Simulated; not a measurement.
## Band gap of SiSe2 (1T monolayer) from density functionals to GW

Which level of theory is worth its cost for the gap of SiSe2 (1T monolayer)?

Program: an electronic-structure code. Level of theory: density functionals, hybrids and G0W0, plane waves, PAW. Results are calculated unless marked as measured.

### Step 1. The structure

The cell holds 3 atoms: 1 Si and 2 Se. Cell: a = 3.508 Å, b = 3.508 Å, c = 28.900 Å, α = 90.0°, β = 90.0°, γ = 120.0°. Vacuum lies along c.

The structure was relaxed with PBE. The runs that relaxed it are not among those shown. The Coulomb interaction is cut off across the vacuum.

### Step 2. PBE on the 6×6×1 mesh

The cheap functional maps the bands first; the places of the edges decide which points the dearer methods must see.

This step: DFT, PBE, plane waves, PAW; PAW set soft_1.

Contents of input.yaml:

```yaml
crystal:
  lattice:
    - [3.5082383166, 0.0, 0.0]
    - [-1.7541191583, 3.0382235047, 0.0]
    - [0.0, 0.0, 28.9]
  atoms:
    - { symbol: Si, position: [0.0, 0.0, 0.5] }
    - { symbol: Se, position: [0.3333333333, 0.6666666667, 0.5496987747] }
    - { symbol: Se, position: [0.6666666667, 0.3333333333, 0.4503012253] }
  periodic: [true, true, false]
kpoints:
  mp_grid: { grid: [6, 6, 1] }
  band_path:
    path:
      - [0, 0, 0]
      - [0.5, 0, 0]
      - [0.3333333333333, 0.3333333333333, 0]
      - [0, 0, 0]
    npoints: 10
hamiltonian:
  xc: pbe
  pseudopotentials: { kind: paw, paw: { folder: soft_1 } }
scf:
  occupations: { method: fermi_dirac, width: 0.02 }
  n_extra_bands: 5
output:
  eigenvalues: true
  forces: true
  stress: true
  write_density: true
  write_potential: true
  elf: true
  volumetric_format: npy
```

Started as:

```console
$ dft run input.yaml --threads 4 --pin off --max-ram 17510MiB --backend cpu --events-out ev --progress --plain --runs-dir out
```

Numbers of over 12 decimals in the logs are rounded to 6 here.

Output:

```text
scf.n_extra_bands = 5 over 18 filled bands (N_el = 36.0): the run solves 23 bands
Engine: dft, aarch64-unknown-linux-gnu
Pseudopotentials: kind: paw
Pseudopotential: Si, paw, valence charge 4, recommended cutoff 420 eV (normal), soft_1/Si.paw
Pseudopotential: Se, paw, valence charge 16, recommended cutoff 420 eV (normal), soft_1/Se.paw
Functional definition: PBE
  parameter kappa = 0.804
  parameter beta = 0.066725
  exchange = pbe_x(kappa = kappa, mu = beta*pi^2/3)
  correlation = pbe_c(beta = beta)
Crystal: 3 atoms, lattice volume = 308.040 Å³
Basis set: ecut = 420 eV, 5971 PW (Γ), exchange–correlation on 48×48×400 points (8 copies of the dense FFT grid, shifted against one another)
Bands: 23, of which v1, the nominal top of the filled ones, is band 18 counted from 1 (17 counted from 0)
Symmetry: 12 space group operations
Space group: P-3m1 (ITA 164), of the structure as read, at distance tolerance 6.8e-5 Å
k-points: 7 of 36
Non-local potential: Si, projectors of the file, l = 0: 2, l = 1: 2, l = 2: 1
Non-local potential: Se, projectors of the file, l = 0: 2, l = 1: 2, l = 2: 3, l = 3: 1
PAW form: soft (Blöchl's): semilocal exchange-correlation on the pseudo side does not see the compensation charge
PAW one-centre angular grid: Si, 110 points (default); XC on 64 Gauss nodes
PAW one-centre angular grid: Se, 590 points (default); XC on 64 Gauss nodes
Initial density: superposition of atomic densities (neutral atoms: chi_scale 0, normalization atom)
Initial wavefunctions: pseudopotential atomic-orbital guess
Functional: x = pbe(κ = 0.804, μ = 0.219515), c = pbe(β = 0.066725)
iter 1 solved again at ethr=1.66e-3 eV; its pass at ethr=3.10e-3 eV (dr2=5.96e-1 eV) is discarded
SCF iter   1: F=—  HF=-11575.092605 eV  |F-HF|=—  |Δ(HF+E_count)|=         —  Δρ=1.43e-2  dr2=6.04e-1  ethr=1.66e-3  ⟨swp⟩=1.9  Hψ=1510  notcnv=0
preconditioner: auto → none  [insulator: Δε(μ)=0.672 eV  Ē_g=10.538 eV  σ=0.020 eV  W_gap=1.00  n_scr=16 (ndim 8)  ℏωp=8.5 eV  f_vac=0.761  D(μ)=0.00/eV (n_scr^D=0)  ε∞_Penn≈1.6]
SCF iter   2: F=—  HF=-11574.968478 eV  |F-HF|=—  |Δ(HF+E_count)|=   1.24e-1  Δρ=6.35e-3  dr2=7.96e-2  ethr=1.66e-3  ⟨swp⟩=3.6  Hψ=302  notcnv=0
SCF iter   3: F=—  HF=-11574.965786 eV  |F-HF|=—  |Δ(HF+E_count)|=   2.69e-3  Δρ=2.01e-3  dr2=2.17e-2  ethr=2.21e-4  ⟨swp⟩=3.7  Hψ=329  notcnv=0  defer=1
SCF iter   4: F=—  HF=-11574.965068 eV  |F-HF|=—  |Δ(HF+E_count)|=   7.19e-4  Δρ=9.50e-4  dr2=1.16e-2  ethr=6.04e-5  ⟨swp⟩=4.6  Hψ=314  notcnv=0  defer=2
SCF iter   5: F=—  HF=-11574.962466 eV  |F-HF|=—  |Δ(HF+E_count)|=   2.60e-3  Δρ=2.23e-4  dr2=1.70e-4  ethr=3.21e-5  ⟨swp⟩=3.4  Hψ=284  notcnv=0  defer=4
SCF iter   6: F=—  HF=-11574.962438 eV  |F-HF|=—  |Δ(HF+E_count)|=   2.82e-5  Δρ=4.79e-5  dr2=4.01e-6  ethr=4.71e-7  ⟨swp⟩=3.0  Hψ=364  notcnv=0  defer=4
SCF iter   7: F=—  HF=-11574.962401 eV  |F-HF|=—  |Δ(HF+E_count)|=   3.73e-5  Δρ=1.05e-5  dr2=2.96e-7  ethr=1.11e-8  ⟨swp⟩=3.4  Hψ=342  notcnv=0  defer=4
SCF iter   8: F=-11574.962401 eV  HF=-11574.962401 eV  |F-HF|=5.23e-8  |Δ(HF+E_count)|=   3.69e-7  Δρ=2.01e-6  dr2=1.05e-8  ethr=2.78e-10  ⟨swp⟩=21.0  Hψ=1607  notcnv=0
SCF 1 converged in 8 iterations: F = -11574.962401 eV  dr2 = 1.05e-8
  Residual-converged pass: ⟨swp⟩=1.0  Hψ=189  notcnv=0  max |occ|·‖R‖ = 7.0e-9 eV (tolerance 1.0e-8 eV)  dr2=1.05e-8  dr2_onsite=5.47e-8  max |Δocc| = 1.1e-15
[...]
NSCF: frozen V_eff on 31 k-points
SCF converged after 8 iterations
Free energy (F): -11574.962401 eV
Harris-Foulkes:  -11574.962401 eV  (|F-HF|=5.23e-8)
Internal energy: -11574.962400 eV  (E = F + TS)
E sigma→0 (E₀):  -11574.962400 eV
Entropy (-TS):   -0.000001 eV (-0.000 meV/atom)
Fermi energy:    -5.406476 eV
--- Per-component energies (eV) ---
  E_band       = -1233.660106
  E_kinetic    = 264.581218
  E_local      = -66685.549903  (includes V_loc(G=0)·N_el)
  E_nonlocal   = -688.346481
  E_hartree    = 33241.430911
  E_xc         = -227.327183
  E_vxc        = -229.530422  (∫ρ·V_xc dr)
  E_paw        = -4771.316438  (= ΣΔE_a)
  E_vpaw       = -377.662110  (= ΣTr[D̂ρ^β])
  E_aug_tail   = -0.000731  (compensation charges beyond the density's cutoff)
  E_ewald      = 27291.566207
  E_smearing   = -0.000001  (= −TS)
  E_closure    = -0.000000  (closes the sum)
  Σ components = -11574.962401   (vs F -11574.962401, Δ=0.00e0)
--- Forces (eV/Å), atoms counted from 1 ---
  atom   1  Si     0.00000000     0.00000000     0.00000000
  atom   2  Se     0.00000000    -0.00000000    -0.02392453
  atom   3  Se    -0.00000000     0.00000000     0.02392453
  max |Σ_I F_I| component: 2.31e-18 eV/Å
--- 2D stress c σ (N/m, compression-positive) ---
        0.113097       0.000000       0.000000
       -0.000000       0.113097       0.000000
        0.000000       0.000000       0.000000
  P = ½ c Tr σ = 0.1131 N/m
--- Band table (eV; the first three rows and the last of 7) ---
  k-point 0: bands = [... 14 lower, -6.1651, -6.1651, -5.9702, -5.9702, -3.4216, -2.1632, -1.3240, -1.3240, ... 1 higher]
  k-point 1: bands = [... 14 lower, -7.2895, -7.2477, -6.9133, -5.6586, -2.9506, -1.5433 (-1.5433°), -0.6947 (-0.6947°), -0.3430, ... 1 higher]
  k-point 2: bands = [... 14 lower, -8.6444, -8.2061, -6.6958, -6.0337, -4.4748, -1.1789, -0.7066, 0.1490, ... 1 higher]
  k-point 6: bands = [... 14 lower, -10.3676, -9.9420, -6.8622, -6.8622, -3.6135, -0.1437, -0.1437, 0.8922, ... 1 higher]
  ° read free of the cell's end (the report's vacuum.weakly_bound_levels)
```

Elapsed: 2.6 s, on 4 threads of Arm Neoverse V1, shared host; peak memory 0.57 GiB; 9.6 s of CPU time.

This step gave:

```yaml
filled_bands: 18
gap: 0.4780 eV
valence_top_at: k = (0.150, 0.000, 0.000)
conduction_bottom_at: M
least_direct_gap: 1.087 eV
cell_height: 28.9 Å
thickness_between_outer_atoms: 2.873 Å
ionisation_potential_top_face: 5.646 eV
electron_affinity_top_face: 5.168 eV
```

The gap is indirect, with the least direct gap 0.61 eV higher.

### Step 3. PBE+SOC on the 9×9×1 mesh

The many-body steps leave out spin-orbit coupling, so its effect is taken from a two-component run, with twice the bands.

This step: DFT, PBE with spin-orbit coupling, plane waves, PAW; PAW set soft_1.

Changes to input.yaml since step 2:

```diff
@@ -11,3 +11,3 @@
 kpoints:
-  mp_grid: { grid: [6, 6, 1] }
+  mp_grid: { grid: [9, 9, 1] }
   band_path:
@@ -21,6 +21,9 @@
   xc: pbe
-  pseudopotentials: { kind: paw, paw: { folder: soft_1 } }
+  pseudopotentials: { kind: paw_fr, paw: { folder: soft_1 } }
 scf:
   occupations: { method: fermi_dirac, width: 0.02 }
-  n_extra_bands: 5
+  n_extra_bands: 10
+magnetization:
+  noncollinear: true
+  spin_orbit: true
 output:
@@ -29,5 +32 @@
   stress: true
-  write_density: true
-  write_potential: true
-  elf: true
-  volumetric_format: npy
```

Output:

```text
[...]
non-collinear run that drives no moment, with spin-orbit: no starting moment large enough to seed its density (crystal.atoms[].spin), no starting occupations that ask for one, no magnetisation constraint and no magnetic field, so the semilocal B_xc is pinned to zero
Crystal: 3 atoms, lattice volume = 308.040 Å³
Basis set: ecut = 420 eV, 5971 PW (Γ), exchange–correlation on 48×48×400 points (8 copies of the dense FFT grid, shifted against one another)
Bands: 46, of which v1, the nominal top of the filled ones, is band 36 counted from 1 (35 counted from 0)
Symmetry: 12 space group operations + 12 with time reversal
[...]
k-points: 12 of 81
Projection manifold: j_resolved (fully-relativistic pseudo-atomic orbitals)
[...]
atom   1  Si     0.00000000     0.00000000     0.00000000
  atom   2  Se     0.00000000    -0.00000000     0.00722292
  atom   3  Se     0.00000000     0.00000000    -0.00722292
  max |Σ_I F_I| component: 1.16e-18 eV/Å
--- 2D stress c σ (N/m, compression-positive) ---
        0.036269       0.000000       0.000000
        0.000000       0.036269       0.000000
        0.000000       0.000000       0.000000
  P = ½ c Tr σ = 0.0363 N/m
--- Band table (eV; the first three rows and the last of 12) ---
  k-point 0: bands = [... 32 lower, -6.0579, -6.0579, -5.8387, -5.8387, -3.4218, -3.4218, -2.1692, -2.1692, ... 6 higher]
  k-point 1: bands = [... 32 lower, -6.5723, -6.5723, -5.6585, -5.6585, -2.7388, -2.7388, -1.7984 (-1.7984°), -1.7984 (-1.7984°), ... 6 higher]
  k-point 2: bands = [... 32 lower, -6.8380, -6.8380, -5.7540, -5.7540, -3.4670, -3.4670, -1.2662, -1.2662, ... 6 higher]
  k-point 11: bands = [... 32 lower, -6.9085, -6.9085, -6.8318, -6.8318, -3.6193, -3.6193, -0.1522, -0.1522, ... 6 higher]
  ° read free of the cell's end (the report's vacuum.weakly_bound_levels)
[key lines of the parts left out:]
SCF converged after 8 iterations
Magnetization: |M| = 0.0000 μB,  M = (+0.0000, +0.0000, +0.0000) μB
Free energy (F): -11575.315581 eV
Fermi energy:    -5.372046 eV
```

The job ended after 33 s (4 threads; peak memory 1.2 GiB).

This step gave:

```
filled bands                    : 36
gap                             : 0.4841 eV
valence top at                  : k = (0.150, 0.000, 0.000)
conduction bottom at            : M
least direct gap                : 1.076 eV
cell height                     : 28.9 Å
thickness between outer atoms   : 2.873 Å
ionisation potential (top face) : 5.649 eV
electron affinity (top face)    : 5.165 eV
```

The gap stands +0.01 eV against PBE, no more than the change of mesh can make.

### Step 4. HSE06 on the 6×6×1 mesh

The screened hybrid is the usual rung above semilocal functionals: a quarter of exact exchange, cut off beyond a few ångström.

This step: DFT, HSE06, plane waves, PAW; PAW set soft_1.

Contents of input.yaml:

```yaml
crystal:
  lattice:
    - [3.5082383166, 0.0, 0.0]
    - [-1.7541191583, 3.0382235047, 0.0]
    - [0.0, 0.0, 28.9]
  atoms:
    - { symbol: Si, position: [0.0, 0.0, 0.5] }
    - { symbol: Se, position: [0.3333333333, 0.6666666667, 0.5496987747] }
    - { symbol: Se, position: [0.6666666667, 0.3333333333, 0.4503012253] }
  periodic: [true, true, false]
kpoints:
  mp_grid: { grid: [6, 6, 1] }
  band_path:
    path:
      - [0.0, 0.0, 0.0]
      - [0.5, 0.0, 0.0]
      - [0.3333333333, 0.3333333333, 0.0]
      - [0.15, 0.0, 0.0]
    npoints: 1
hamiltonian:
  xc: hse06
  pseudopotentials: { kind: paw, paw: { folder: soft_1 } }
scf:
  occupations: { method: fixed }
  n_extra_bands: 5
  convergence: { dr2_threshold: 1.0e-10 }
output:
  eigenvalues: true
```

Output:

```text
[...]
davidson cushion auto → on  (no smearing: the cushion is to keep the highest requested band from converging to the state above it; pin scf.eigensolver.cushion to override)
Crystal: 3 atoms, lattice volume = 308.040 Å³
Basis set: ecut = 420 eV, 5971 PW (Γ)
Bands: 23, of which v1, the nominal top of the filled ones, is band 18 counted from 1 (17 counted from 0)
Symmetry: 12 space group operations
[...]
k-points: 7 of 36
[...]
k-point 0: bands = [... 14 lower, -6.7629, -6.7629, -6.5070, -6.5070, -3.0931, -1.7842, -0.8991, -0.8991, ... 1 higher]
  k-point 1: bands = [... 14 lower, -7.9293, -7.9267, -7.5944, -6.1844, -2.6600, -1.1687, -0.2080, -0.0439, ... 1 higher]
  k-point 2: bands = [... 14 lower, -9.4695, -8.9835, -7.3600, -6.5896, -4.3015, -0.8093, -0.3632, 0.7061, ... 1 higher]
  k-point 6: bands = [... 14 lower, -11.3393, -10.8990, -7.5189, -7.5189, -3.3643, 0.2916, 0.2916, 1.4447, ... 1 higher]
  the weakly bound empty levels are not read free of the cell's end (exact_exchange)
[key lines of the parts left out:]
Free energy (F): -11578.414254 eV
Fermi energy:    -6.184351 eV
```

Run time: 54 s. Hardware: 4 threads; peak memory 3.7 GiB.

Numbers from this step:

```
gap                             : 1.122 eV
valence top at                  : k = (0.150, 0.000, 0.000)
conduction bottom at            : M
least direct gap                : 1.783 eV
ionisation potential (top face) : 6.172 eV
electron affinity (top face)    : 5.050 eV
```

The gap stands +0.64 eV against PBE.

### Step 5. PBE0 on the 6×6×1 mesh

PBE0 keeps its quarter of exact exchange at all distances, which suits crystals with ε∞ near 4 best.

This step: DFT, PBE0, plane waves, PAW; PAW set soft_1.

Changes to input.yaml since step 4:

```diff
@@ -20,3 +20,3 @@
 hamiltonian:
-  xc: hse06
+  xc: pbe0
   pseudopotentials: { kind: paw, paw: { folder: soft_1 } }
@@ -25,3 +25,2 @@
   n_extra_bands: 5
-  convergence: { dr2_threshold: 1.0e-10 }
 output:
```

Output:

```text
[...]
Crystal: 3 atoms, lattice volume = 308.040 Å³
Basis set: ecut = 420 eV, 5971 PW (Γ)
Bands: 23, of which v1, the nominal top of the filled ones, is band 18 counted from 1 (17 counted from 0)
Symmetry: 12 space group operations
[...]
k-points: 7 of 36
[...]
SCF iter   6: F=-11574.967192 eV  HF=-11574.967189 eV  |F-HF|=2.29e-6  |Δ(HF+E_count)|=   3.78e-6  Δρ=6.56e-5  dr2=6.36e-6  ethr=2.76e-7  ⟨swp⟩=3.1  Hψ=415  notcnv=0
[...]
k-point 0: bands = [... 14 lower, -7.1176, -7.1176, -6.8472, -6.8472, -2.7704, -1.4505, -0.5312, -0.5312, ... 1 higher]
  k-point 1: bands = [... 14 lower, -8.2987, -8.2929, -7.9737, -6.5224, -2.3059, -0.8352, 0.1701, 0.2111, ... 1 higher]
  k-point 2: bands = [... 14 lower, -9.8675, -9.3570, -7.7312, -6.9398, -3.9595, -0.4624, -0.0036, 1.0942, ... 1 higher]
  k-point 6: bands = [... 14 lower, -11.7565, -11.3051, -7.8885, -7.8885, -3.0022, 0.6623, 0.6623, 1.8315, ... 1 higher]
  the weakly bound empty levels are not read free of the cell's end (exact_exchange)
[key lines of the parts left out:]
Free energy (F): -11578.452086 eV
Fermi energy:    -6.522385 eV
```

It took 52 s on 4 threads; peak memory 3.7 GiB; 3.2 min of CPU time.

This step gave:

| Property | Result |
| --- | --- |
| gap | 1.794 eV |
| valence top at | k = (0.150, 0.000, 0.000) |
| conduction bottom at | M |
| least direct gap | 2.473 eV |
| ionisation potential (top face) | 6.508 eV |
| electron affinity (top face) | 4.713 eV |

The gap stands +1.32 eV against PBE.

(Continued in part 2 of 2.)

[Paths, hosts, dates, memory and timing lines, banners, echoed tables and standing remarks are left out of the program output.]

[Logs are printed without paths, hosts, clocks, repeated set-up lines and the standing remarks that a program may print on its own settings, such as how far it seeks lower states.]

[Runs of the session that timed out or met a known fault of the program may be left out.]

[Cells called generated may have been cut or substituted from an entry of the Crystallography Open Database or the Materials Project.]

[Hosts, paths, dates, database ids (printed as entryN), source tags and the programs' standing remarks are cut or masked in the printed files.]
